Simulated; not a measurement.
# Calculated records

Lattice dynamics of BaPbS3 (model cell, started as cubic perovskite with Pb in the octahedra). The structure is cubic, space group Pm-3m (No. 221). Conventional cell: a = 5.156 Å, b = 5.156 Å, c = 5.156 Å, α = 90.00°, β = 90.00°, γ = 90.00°. Nearest to Ba lie 12 S at 3.65 Å. Nearest to Pb lie 6 S at 2.58 Å. S has 2 Pb at 2.58 Å and 4 Ba at 3.65 Å nearest. Farther neighbours and most contacts between anions are not listed. The calculation used DFT PBEsol, scalar-relativistic, plane waves, PAW; PAW set soft_1, with cutoff 420 eV, 8×8×8 k-mesh, 2×2×2 q-mesh, Methfessel-Paxton occupations, smearing width 0.2 eV, PAW set soft 1 in one of its runs. The space group (within 0.01 Å) is Pm-3m. The volume per atom is 27.4 Å³. The electronic character is no gap on this mesh. The highest optical mode at the zone centre (no LO-TO term) is 317 cm⁻¹, the lowest optical zone-centre mode is -69.3 cm⁻¹ and the lowest mode on the q mesh (acoustic modes at Γ apart) is -103 cm⁻¹. The highest frequency on the path or at a solved wavevector is 325 cm⁻¹. For “imaginary modes on the 2×2×2 q mesh” the answer is yes. It took 2 runs, 4.5 min in all on 4 threads of Arm Neoverse V2, shared host (the runs of this entry). Modes are clearly imaginary (beyond 10i cm⁻¹) at 4 of the 4 irreducible wavevectors, most at q = (-0.5, -0.5, -0.5) (103.4i cm⁻¹), so this structure is not a minimum of the energy. The optical modes at Γ span -69 to 317 cm⁻¹ (negative means imaginary). The structure was built from a prototype and need not be the compound's stable phase. The program's warnings: eigensolver not converged and vibrations at or below zero. With no gap, or one that is small against the smearing, the frequencies hang on the k mesh and the smearing, most of all near Kohn anomalies. Spin-orbit coupling is left out, which can matter for the heavy elements here. The PAW files were made for PBE and serve the other functionals too. A phonon run warned that its eigensolver left some bands unconverged in a pass. The starting cell was built on a prototype and not taken from a measurement, so the phase need not exist. These are harmonic frequencies at zero temperature: anharmonic shifts, linewidths and thermal expansion are left out.

[Hosts, paths, dates, database ids (printed as entryN), source tags and the programs' standing remarks are cut or masked in the printed files.]
